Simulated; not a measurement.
# Decaying states in the gap of La2MoWN6

Aim: relax a made-up compound, La2MoWN6, and see how good a tunnel barrier it would be. It is built by putting W for part of the Mo in the LaMoN3 structure of space group R3c, with the volume rescaled by atomic radii. The parent structure comes from the Materials Project.

Calculated with an electronic-structure code; PBE DFT, plane waves, PAW files, in the first sound run; inputs show where later runs differ.

The structure was built from a prototype and need not be the compound's stable phase.

## Step 1: Starting point

The structure is trigonal, space group R3 (No. 146). Conventional cell: a = 5.753 Å, b = 5.753 Å, c = 14.142 Å, α = 90.00°, β = 90.00°, γ = 120.00°. Nearest to La lie 12 N at 2.56 to 3.23 Å. W has 6 N at 1.88 to 2.29 Å nearest. Mo has 6 N at 1.88 to 2.29 Å nearest. Nearest to N lie 1 Mo at 1.88 Å and 1 W at 2.29 Å and 4 La at 2.56 to 3.23 Å. N has 1 W at 1.88 Å and 1 Mo at 2.29 Å and 4 La at 2.56 to 3.23 Å nearest. It derives from LaMoN3. W for part of the Mo in the LaMoN3 structure of space group R3c. Farther neighbours and most contacts between anions are not listed.

Structure file:

```xyz
10
Lattice="2.8767 1.6608 4.7140 -2.8767 1.6608 4.7140 0.0000 -3.3217 4.7140" Properties=species:S:1:pos:R:3 pbc="T T T"
La    0.0000    0.0000    3.6813
La    0.0000    0.0000   10.7523
W     0.0000    0.0000    7.2349
Mo    0.0000    0.0000    0.1639
N     1.2737    1.1230    5.7030
N     0.3357   -1.6645    5.7030
N    -1.6094    0.5415    5.7030
N    -1.2673   -1.1193    8.0600
N    -0.3357    1.6572    8.0600
N     1.6030   -0.5378    8.0600
```

## Step 2: Relaxing the new crystal

The substituted atoms don't fit the parent's cell, so cell and atoms relax together. A small smearing keeps the run stable in case the gap closes on the way.

Input file input.yaml:

```yaml
crystal:
  lattice:
    - [2.8766652458, 1.660843454, 4.7139799126]
    - [-2.8766652458, 1.660843454, 4.7139799126]
    - [0.0, -3.321686908, 4.7139799126]
  atoms:
    - { symbol: La, position: [0.26031, 0.26031, 0.26031] }
    - { symbol: La, position: [0.76031, 0.76031, 0.76031] }
    - { symbol: W, position: [0.51159, 0.51159, 0.51159] }
    - { symbol: Mo, position: [0.01159, 0.01159, 0.01159] }
    - { symbol: "N", position: [0.73734, 0.29458, 0.17788] }
    - { symbol: "N", position: [0.29458, 0.17788, 0.73734] }
    - { symbol: "N", position: [0.17788, 0.73734, 0.29458] }
    - { symbol: "N", position: [0.23734, 0.67788, 0.79458] }
    - { symbol: "N", position: [0.67788, 0.79458, 0.23734] }
    - { symbol: "N", position: [0.79458, 0.23734, 0.67788] }
kpoints:
  mp_grid: { grid: [6, 6, 6] }
scf:
  occupations: { method: gaussian, width: 0.03 }
hamiltonian:
  xc: pbe
output:
  forces: true
  stress: true
relax:
  f_tol: 0.02
  max_steps: 60
  cell: {}
```

The run is started by

```bash
dft run input.yaml --threads 2 --pin off --max-ram 4096MiB --backend cpu --events-out ev --progress --plain --runs-dir out
```

Numbers of over 12 decimals in the logs are rounded to 6 here.

Log:

```text
Engine: dft, aarch64-unknown-linux-gnu
Pseudopotentials: kind: paw
Pseudopotential: La, paw, valence charge 11, recommended cutoff 420 eV (normal), La.paw
Pseudopotential: W, paw, valence charge 14, recommended cutoff 420 eV (normal), W.paw
Pseudopotential: Mo, paw, valence charge 14, recommended cutoff 420 eV (normal), Mo.paw
Pseudopotential: N, paw, valence charge 5, recommended cutoff 420 eV (normal), N.paw
Functional definition: PBE
  parameter kappa = 0.804
  parameter beta = 0.066725
  exchange = pbe_x(kappa = kappa, mu = beta*pi^2/3)
  correlation = pbe_c(beta = beta)
Crystal: 10 atoms, lattice volume = 135.132 Å³
Basis set: ecut = 420 eV, 2685 PW (Γ), exchange–correlation on 80×80×80 points (8 copies of the dense FFT grid, shifted against one another)
Bands: 50, of which v1, the nominal top of the filled ones, is band 40 counted from 1 (39 counted from 0)
Symmetry: 3 space group operations
Space group: R3 (ITA 146), of the structure as read, at distance tolerance 5.1e-5 Å
k-points: 40 of 216 (time reversal used)
Non-local potential: La, projectors of the file, l = 0: 3, l = 1: 2, l = 2: 2, l = 3: 3
Non-local potential: W, projectors of the file, l = 0: 3, l = 1: 2, l = 2: 2, l = 3: 1
Non-local potential: Mo, projectors of the file, l = 0: 3, l = 1: 2, l = 2: 2, l = 3: 1
Non-local potential: N, projectors of the file, l = 0: 2, l = 1: 2, l = 2: 1
PAW form: soft (Blöchl's): semilocal exchange-correlation on the pseudo side does not see the compensation charge
PAW one-centre angular grid: La, 590 points (default); XC on 64 Gauss nodes
PAW one-centre angular grid: W, 590 points (default); XC on 64 Gauss nodes
PAW one-centre angular grid: Mo, 590 points (default); XC on 64 Gauss nodes
PAW one-centre angular grid: N, 110 points (default); XC on 64 Gauss nodes
Initial density: superposition of atomic densities (neutral atoms: chi_scale 0, normalization atom), corrected by the library's trained network
Initial wavefunctions: pseudopotential atomic-orbital guess
Functional: x = pbe(κ = 0.804, μ = 0.219515), c = pbe(β = 0.066725)
SCF iter   1: F=—  HF=-30154.467243 eV  |F-HF|=—  |Δ(HF+E_count)|=         —  Δρ=8.57e-3  dr2=1.41e-1  ethr=1.77e-3  ⟨swp⟩=6.0  Hψ=7712  notcnv=0  defer=20
preconditioner: auto → Resta (q_TF=auto, 2.500 Å⁻¹)  ε∞=6.9  [insulator: Δε(μ)=1.412 eV  Ē_g=10.226 eV  σ=0.030 eV  W_gap=1.00  n_scr=26 (ndim 8)  ℏωp=24.7 eV  f_vac=0.000  D(μ)=0.00/eV (n_scr^D=0)  ε∞_Penn≈6.9]
SCF iter   2: F=—  HF=-30154.450197 eV  |F-HF|=—  |Δ(HF+E_count)|=   1.70e-2  Δρ=3.27e-3  dr2=2.07e-2  ethr=1.76e-4  ⟨swp⟩=2.4  Hψ=3244  notcnv=0  defer=191
SCF iter   3: F=—  HF=-30154.448070 eV  |F-HF|=—  |Δ(HF+E_count)|=   2.13e-3  Δρ=8.21e-4  dr2=9.63e-4  ethr=2.58e-5  ⟨swp⟩=2.0  Hψ=3118  notcnv=0  defer=191
SCF iter   4: F=—  HF=-30154.448055 eV  |F-HF|=—  |Δ(HF+E_count)|=   1.50e-5  Δρ=1.83e-4  dr2=5.32e-5  ethr=1.20e-6  ⟨swp⟩=2.1  Hψ=3090  notcnv=0  defer=191
SCF iter   5: F=—  HF=-30154.448060 eV  |F-HF|=—  |Δ(HF+E_count)|=   5.40e-6  Δρ=4.40e-5  dr2=2.75e-6  ethr=6.65e-8  ⟨swp⟩=2.2  Hψ=2704  notcnv=0  defer=191
SCF iter   6: F=—  HF=-30154.448061 eV  |F-HF|=—  |Δ(HF+E_count)|=   1.13e-6  Δρ=1.31e-5  dr2=2.12e-7  ethr=3.44e-9  ⟨swp⟩=2.1  Hψ=2948  notcnv=0  defer=191
SCF iter   7: F=-30154.448061 eV  HF=-30154.448061 eV  |F-HF|=4.94e-9  |Δ(HF+E_count)|=   3.68e-8  Δρ=3.97e-6  dr2=1.93e-8  ethr=1.25e-10  ⟨swp⟩=5.0  Hψ=7458  notcnv=0
SCF 1 converged in 7 iterations: F = -30154.448061 eV  dr2 = 1.93e-8
  greatest PAW one-centre occupation: 1.000 electrons in one spin orbital (limit 2), on the W atom at site 2 (counted from 0), in its partial waves of l = 0
relax step   1: F+E_penalty+E_count = -30154.44806140 eV  Δ(F+E_penalty+E_count) = +0.000e0 eV  max|allowed force component| = 4.828e-1 eV/Å  Δτ_max = 0.0000 Å  P = -3.761 GPa  Ω = 135.132 Å³  (7 SCF iters, dr2 threshold 1.00e-7 eV, accepted)
Crystal: 10 atoms, lattice volume = 130.703 Å³
Basis set: ecut = 420 eV, 2637 PW (Γ), exchange–correlation on 80×80×80 points (8 copies of the dense FFT grid, shifted against one another)
Initial density: handed on by an earlier stage of this run
Initial wavefunctions: those handed on with the density
iter 1 solved again at ethr=1.52e-4 eV; its pass at ethr=3.10e-3 eV (dr2=1.22e-1 eV) is discarded
SCF iter   1: F=—  HF=-30154.515042 eV  |F-HF|=—  |Δ(HF+E_count)|=         —  Δρ=8.42e-3  dr2=1.23e-1  ethr=1.52e-4  ⟨swp⟩=2.3  Hψ=11181  notcnv=0
preconditioner: auto → Resta (q_TF=auto, 2.514 Å⁻¹)  ε∞=6.9  [insulator: Δε(μ)=1.411 eV  Ē_g=10.342 eV  σ=0.030 eV  W_gap=1.00  n_scr=26 (ndim 8)  ℏωp=25.2 eV  f_vac=0.000  D(μ)=0.00/eV (n_scr^D=0)  ε∞_Penn≈6.9]
SCF iter   2: F=—  HF=-30154.496125 eV  |F-HF|=—  |Δ(HF+E_count)|=   1.89e-2  Δρ=2.90e-3  dr2=1.72e-2  ethr=1.52e-4  ⟨swp⟩=2.6  Hψ=3114  notcnv=0
SCF iter   3: F=—  HF=-30154.493186 eV  |F-HF|=—  |Δ(HF+E_count)|=   2.94e-3  Δρ=7.37e-4  dr2=8.83e-4  ethr=2.15e-5  ⟨swp⟩=3.4  Hψ=3323  notcnv=0
SCF iter   4: F=—  HF=-30154.493087 eV  |F-HF|=—  |Δ(HF+E_count)|=   9.89e-5  Δρ=1.50e-4  dr2=3.00e-5  ethr=1.10e-6  ⟨swp⟩=2.0  Hψ=3023  notcnv=0
SCF iter   5: F=—  HF=-30154.493091 eV  |F-HF|=—  |Δ(HF+E_count)|=   3.68e-6  Δρ=3.18e-5  dr2=1.55e-6  ethr=3.75e-8  ⟨swp⟩=2.0  Hψ=3600  notcnv=0
SCF iter   6: F=-30154.493091 eV  HF=-30154.493091 eV  |F-HF|=1.81e-8  |Δ(HF+E_count)|=   4.19e-7  Δρ=8.61e-6  dr2=1.03e-7  ethr=1.25e-9  ⟨swp⟩=4.8  Hψ=7049  notcnv=0
SCF 2 converged in 6 iterations: F = -30154.493091 eV  dr2 = 1.03e-7
relax step   2: F+E_penalty+E_count = -30154.49309105 eV  Δ(F+E_penalty+E_count) = -4.503e-2 eV  max|allowed force component| = 2.980e-1 eV/Å  Δτ_max = 0.0243 Å  P = +2.547 GPa  Ω = 130.703 Å³  energy of the carried Pulay correction = +1.111e-2 eV  (6 SCF iters, dr2 threshold 1.00e-6 eV, accepted)
Crystal: 10 atoms, lattice volume = 131.990 Å³
iter 1 solved again at ethr=2.59e-5 eV; its pass at ethr=3.10e-3 eV (dr2=2.07e-2 eV) is discarded
SCF iter   1: F=—  HF=-30154.510539 eV  |F-HF|=—  |Δ(HF+E_count)|=         —  Δρ=3.26e-3  dr2=2.14e-2  ethr=2.59e-5  ⟨swp⟩=2.7  Hψ=10972  notcnv=0
preconditioner: auto → Resta (q_TF=auto, 2.510 Å⁻¹)  ε∞=7.0  [insulator: Δε(μ)=1.257 eV  Ē_g=10.257 eV  σ=0.030 eV  W_gap=1.00  n_scr=26 (ndim 8)  ℏωp=25.0 eV  f_vac=0.000  D(μ)=0.00/eV (n_scr^D=0)  ε∞_Penn≈7.0]
SCF iter   2: F=—  HF=-30154.507126 eV  |F-HF|=—  |Δ(HF+E_count)|=   3.41e-3  Δρ=1.33e-3  dr2=4.09e-3  ethr=2.59e-5  ⟨swp⟩=3.8  Hψ=3219  notcnv=0
SCF iter   3: F=—  HF=-30154.506226 eV  |F-HF|=—  |Δ(HF+E_count)|=   9.00e-4  Δρ=3.09e-4  dr2=1.64e-4  ethr=5.11e-6  ⟨swp⟩=3.2  Hψ=3207  notcnv=0  defer=1
[...]
relax step   4: F+E_penalty+E_count = -30154.50908476 eV  Δ(F+E_penalty+E_count) = -2.876e-3 eV  max|allowed force component| = 1.617e-1 eV/Å  Δτ_max = 0.0183 Å  P = -0.162 GPa  Ω = 132.145 Å³  energy of the carried Pulay correction = +7.453e-3 eV  (6 SCF iters, dr2 threshold 1.00e-6 eV, accepted)
relax step   5: F+E_penalty+E_count = -30154.48168965 eV  Δ(F+E_penalty+E_count) = +2.740e-2 eV  max|allowed force component| = 6.938e-1 eV/Å  Δτ_max = 0.0438 Å  P = -0.863 GPa  Ω = 131.098 Å³  energy of the carried Pulay correction = +1.011e-2 eV  (6 SCF iters, dr2 threshold 1.00e-6 eV, rejected (line search))
relax step   6: F+E_penalty+E_count = -30154.51265049 eV  Δ(F+E_penalty+E_count) = -3.566e-3 eV  max|allowed force component| = 2.933e-2 eV/Å  Δτ_max = 0.0099 Å  P = -0.070 GPa  Ω = 131.622 Å³  energy of the carried Pulay correction = +8.776e-3 eV  (9 SCF iters, accepted)
relax step   7: F+E_penalty+E_count = -30154.51261199 eV  Δ(F+E_penalty+E_count) = +3.850e-5 eV  max|allowed force component| = 1.921e-2 eV/Å  Δτ_max = 0.0032 Å  P = +0.018 GPa  Ω = 131.691 Å³  energy of the carried Pulay correction = +8.602e-3 eV  (6 SCF iters, dr2 threshold 5.38e-8 eV, accepted)
relax step   8: F+E_penalty+E_count = -30154.51270103 eV  Δ(F+E_penalty+E_count) = -8.904e-5 eV  max|allowed force component| = 4.940e-3 eV/Å  Δτ_max = 0.0012 Å  P = +0.006 GPa  Ω = 131.676 Å³  energy of the carried Pulay correction = +8.640e-3 eV  (6 SCF iters, dr2 threshold 1.14e-8 eV, accepted)
relax step   9: F+E_penalty+E_count = -30154.50507201 eV  Δ(F+E_penalty+E_count) = +7.629e-3 eV  max|allowed force component| = 4.869e-3 eV/Å  Δτ_max = 0.0000 Å  P = -0.087 GPa  Ω = 131.676 Å³  stress off target by 1.11e-1 GPa  SCF on the basis re-selected at this cell (its energy is not comparable with the rows above)  (6 SCF iters)
relax step  10: F+E_penalty+E_count = -30154.50526180 eV  Δ(F+E_penalty+E_count) = -1.898e-4 eV  max|allowed force component| = 2.740e-3 eV/Å  Δτ_max = 0.0006 Å  P = -0.010 GPa  Ω = 131.611 Å³  energy of the carried Pulay correction = +1.648e-4 eV  (6 SCF iters, dr2 threshold 3.06e-8 eV, accepted)
iter 1 solved again at ethr=3.55e-8 eV; its pass at ethr=3.10e-3 eV (dr2=2.84e-5 eV) is discarded
SCF iter   1: F=—  HF=-30154.505113 eV  |F-HF|=—  |Δ(HF+E_count)|=         —  Δρ=2.38e-6  dr2=1.18e-9  ethr=3.55e-8  ⟨swp⟩=4.2  Hψ=14896  notcnv=0
eigensolver tolerance schedule: the retry pair's looser diagonalisation over-reported the residual by 24138.68 of it (diagonalisation noise at 0.38 of the residual, at the tolerance the schedule requests for it); recorded, not acted on — ethr = c·dr2/N_el stays at c = 1.0e-1
preconditioner: auto → Resta (q_TF=auto, 2.511 Å⁻¹)  ε∞=7.0  [insulator: Δε(μ)=1.228 eV  Ē_g=10.245 eV  σ=0.030 eV  W_gap=1.00  n_scr=26 (ndim 8)  ℏωp=25.1 eV  f_vac=0.000  D(μ)=0.00/eV (n_scr^D=0)  ε∞_Penn≈7.0]
SCF iter   2: F=—  HF=-30154.505125 eV  |F-HF|=—  |Δ(HF+E_count)|=   1.17e-5  Δρ=1.20e-6  dr2=3.10e-10  ethr=1.47e-12  ⟨swp⟩=3.7  Hψ=5512  notcnv=0
iter 3 did not close the SCF: its close was put off for the readings that it lacked (scf_convergence_deferred on its scf_iter line)
SCF iter   3: F=-30154.505125 eV  HF=-30154.505125 eV  |F-HF|=1.27e-10  |Δ(HF+E_count)|=   1.03e-9  Δρ=3.84e-7  dr2=4.15e-11  ethr=1.00e-12  ⟨swp⟩=2.7  Hψ=3253  notcnv=0
iter 4 did not close the SCF: its close was put off for the readings that it lacked (scf_convergence_deferred on its scf_iter line)
SCF iter   4: F=-30154.505125 eV  HF=-30154.505125 eV  |F-HF|=7.28e-12  |Δ(HF+E_count)|=  1.24e-10  Δρ=7.16e-8  dr2=2.41e-12  ethr=1.00e-12  ⟨swp⟩=1.0  Hψ=2000  notcnv=0
iter 5 did not close the SCF: its close was put off for the readings that it lacked (scf_convergence_deferred on its scf_iter line)
SCF iter   5: F=-30154.505125 eV  HF=-30154.505125 eV  |F-HF|=1.46e-11  |Δ(HF+E_count)|=  7.28e-12  Δρ=1.60e-8  dr2=3.72e-13  ethr=1.00e-12  ⟨swp⟩=1.0  Hψ=2000  notcnv=0
iter 6 did not close the SCF: its close was put off for the readings that it lacked (scf_convergence_deferred on its scf_iter line)
SCF iter   6: F=-30154.505125 eV  HF=-30154.505125 eV  |F-HF|=7.28e-12  |Δ(HF+E_count)|=  7.28e-12  Δρ=4.95e-9  dr2=3.69e-14  ethr=1.00e-12  ⟨swp⟩=1.0  Hψ=2000  notcnv=0
SCF iter   7: F=-30154.505125 eV  HF=-30154.505125 eV  |F-HF|=1.09e-11  |Δ(HF+E_count)|=  7.28e-12  Δρ=1.75e-9  dr2=4.30e-15  ethr=1.00e-12  ⟨swp⟩=2.0  Hψ=5019  notcnv=0
SCF 11 converged in 7 iterations: F = -30154.505125 eV  dr2 = 4.30e-15
relax step  11: F+E_penalty+E_count = -30154.50512495 eV  Δ(F+E_penalty+E_count) = +1.369e-4 eV  max|allowed force component| = 2.742e-3 eV/Å  Δτ_max = 0.0000 Å  P = -0.011 GPa  Ω = 131.611 Å³  stress off target by 1.35e-2 GPa  SCF on the basis re-selected at this cell (its energy is not comparable with the rows above)  (7 SCF iters)
basis re-selected at this cell: Δ(F+E_penalty+E_count) = +1.369e-4 eV, ΔP = -0.001 GPa vs the last step (what re-selecting the basis moved, of the pressure what is left beyond the Pulay correction that the steps carried, after the strain that the cell walked since its last selection, with what the two solves' SCF thresholds leave and, on support functions, any second-order correction that the steps lacked; it is no m [...]
SCF converged after 7 iterations
Free energy (F): -30154.505125 eV
Harris-Foulkes:  -30154.505125 eV  (|F-HF|=1.09e-11)
Internal energy: -30154.505125 eV  (E = F + TS)
E sigma→0 (E₀):  -30154.505125 eV
Fermi energy:    14.175766 eV
--- Per-component energies (eV) ---
  E_band       = -202.105769
  E_kinetic    = 2050.407510
  E_local      = -3625.240138  (includes V_loc(G=0)·N_el)
  E_nonlocal   = 606.186185
  E_hartree    = 1247.883237
  E_xc         = -1089.698623
  E_vxc        = -1221.115362  (∫ρ·V_xc dr)
  E_paw        = -23358.132886  (= ΣΔE_a)
  E_vpaw       = -508.110991  (= ΣTr[D̂ρ^β])
  E_aug_tail   = 0.000551  (compensation charges beyond the density's cutoff)
  E_ewald      = -5985.910962
  E_smearing   = -0.000000  (= −TS)
  E_closure    = -0.000000  (closes the sum)
  Σ components = -30154.505125   (vs F -30154.505125, Δ=0.00e0)
--- Forces (eV/Å), atoms counted from 1 ---
  atom   1  La    -0.00000000     0.00000000     0.00045486
  atom   2  La     0.00000000    -0.00000000    -0.00000261
  atom   3  W      0.00000000     0.00000000    -0.00116949
  atom   4  Mo     0.00000000    -0.00000000     0.00127983
  atom   5  N      0.00242253     0.00128808    -0.00143346
  atom   6  N     -0.00009576    -0.00274201    -0.00143346
  atom   7  N     -0.00232677     0.00145393    -0.00143346
  atom   8  N     -0.00206603    -0.00058544     0.00124596
  atom   9  N      0.00052601     0.00208195     0.00124596
  atom  10  N      0.00154002    -0.00149652     0.00124596
  max |Σ_I F_I| component: 1.06e-7 eV/Å
--- Stress (GPa, compression-positive) ---
       -0.009876       0.000000       0.000000
       -0.000000      -0.009876       0.000000
        0.000000       0.000000      -0.013533
  P = ⅓ Tr σ = -0.0111 GPa (-0.111 kbar)
--- Relaxed structure (9 steps of the walk, 8 accepted, 2 SCFs on fresh bases) ---
  F+E_penalty+E_count = -30154.50512495 eV   max|allowed force component| = 2.742e-3 eV/Å   (the final SCF, on the basis selected at the relaxed cell)
  cell:  # Å, volume = 131.6105 Å³
    - [2.854010, 1.647763, 4.664329]
    - [-2.854010, 1.647763, 4.664329]
    - [1.0571040128393028e-19, -3.295527, 4.664329]
  atoms:
    - { symbol: La, position: [0.258117, 0.258117, 0.258117] }
    - { symbol: La, position: [0.759332, 0.759332, 0.759332] }
    - { symbol: W, position: [0.509324, 0.509324, 0.509324] }
    - { symbol: Mo, position: [0.010929, 0.010929, 0.010929] }
    - { symbol: N, position: [0.738068, 0.289930, 0.185711] }
    - { symbol: N, position: [0.289930, 0.185711, 0.738068] }
    - { symbol: N, position: [0.185711, 0.738068, 0.289930] }
    - { symbol: N, position: [0.237065, 0.682371, 0.792554] }
    - { symbol: N, position: [0.682371, 0.792554, 0.237065] }
    - { symbol: N, position: [0.792554, 0.237065, 0.682371] }
```

The job ended after 2 min (2 threads of Arm Neoverse V2, shared host; peak memory 0.55 GiB).

Step by step:

| step | energy less that of the first step (eV) | largest force component (eV/Å) | pressure (GPa) | volume (Å³) |
| --- | --- | --- | --- | --- |
| 1 | 0.0000 | 0.4828 | -3.76 | 135.13 |
| 2 | -0.0450 | 0.2980 | 2.55 | 130.70 |
| 3 | -0.0581 | 0.1883 | 0.40 | 131.99 |
| 4 | -0.0610 | 0.1617 | -0.16 | 132.15 |
| 5 | -0.0336 | 0.6938 | -0.86 | 131.10 |
| 6 | -0.0646 | 0.0293 | -0.07 | 131.62 |
| 7 | -0.0646 | 0.0192 | 0.02 | 131.69 |
| 8 | -0.0646 | 0.0049 | 0.01 | 131.68 |
| 9* | -0.0570 | 0.0049 | -0.09 | 131.68 |
| 10 | -0.0572 | 0.0027 | -0.01 | 131.61 |
| 11* | -0.0571 | 0.0027 | -0.01 | 131.61 |

Relaxation steps marked * repeat the geometry before them on a plane-wave basis chosen anew for their cell, so energy and pressure can jump there. Relaxation step 5 was tried and not accepted.

Forces are held to the 3 operations that the run works with; a distortion that breaks them can't arise in this run.

| conventional cell, symmetrised | before | after | change |
| --- | --- | --- | --- |
| a (Å) | 5.753 | 5.708 | -0.8 % |
| b (Å) | 5.753 | 5.708 | -0.8 % |
| c (Å) | 14.142 | 13.993 | -1.1 % |
| volume (Å³/atom) | 13.51 | 13.16 | -2.6 % |

The atoms that moved most (Å, as changes of fractional coordinates times the final cell):

| atom | dx | dy | dz | length |
| --- | --- | --- | --- | --- |
| N5 | 0.015 | -0.032 | 0.018 | 0.040 |
| N6 | -0.036 | 0.003 | 0.018 | 0.040 |
| N7 | 0.020 | 0.029 | 0.018 | 0.040 |
| W3 | 0.000 | 0.000 | -0.032 | 0.032 |
| La1 | 0.000 | 0.000 | -0.031 | 0.031 |
| N9 | 0.019 | 0.005 | 0.010 | 0.022 |
| N8 | -0.014 | 0.014 | 0.010 | 0.022 |
| N10 | -0.005 | -0.019 | 0.010 | 0.022 |

The relaxed structure:

```xyz
10
Lattice="2.8540 1.6478 4.6643 -2.8540 1.6478 4.6643 0.0000 -3.2955 4.6643" Properties=species:S:1:pos:R:3 pbc="T T T"
La    0.0000    0.0000    3.6118
La    0.0000    0.0000   10.6253
W     0.0000    0.0000    7.1270
Mo    0.0000    0.0000    0.1529
N     1.2790    1.0819    5.6611
N     0.2974   -1.6486    5.6611
N    -1.5764    0.5667    5.6611
N    -1.2709   -1.0969    7.9853
N    -0.3145    1.6491    7.9853
N     1.5854   -0.5522    7.9853
```

Numbers from this step:

```
free energy  : -30154.5051 eV
Fermi energy : 14.18 eV
pressure     : -0.01110 GPa
```

The largest force component on a free atom ends at 0.0027 eV/Å.

(Part 1 of 3 ends here.)

[Logs are printed without paths, hosts, clocks, repeated set-up lines and the standing remarks that a program may print on its own settings, such as how far it seeks lower states.]

[Hosts, paths, dates, database ids (printed as entryN), source tags and the programs' standing remarks are cut or masked in the printed files.]
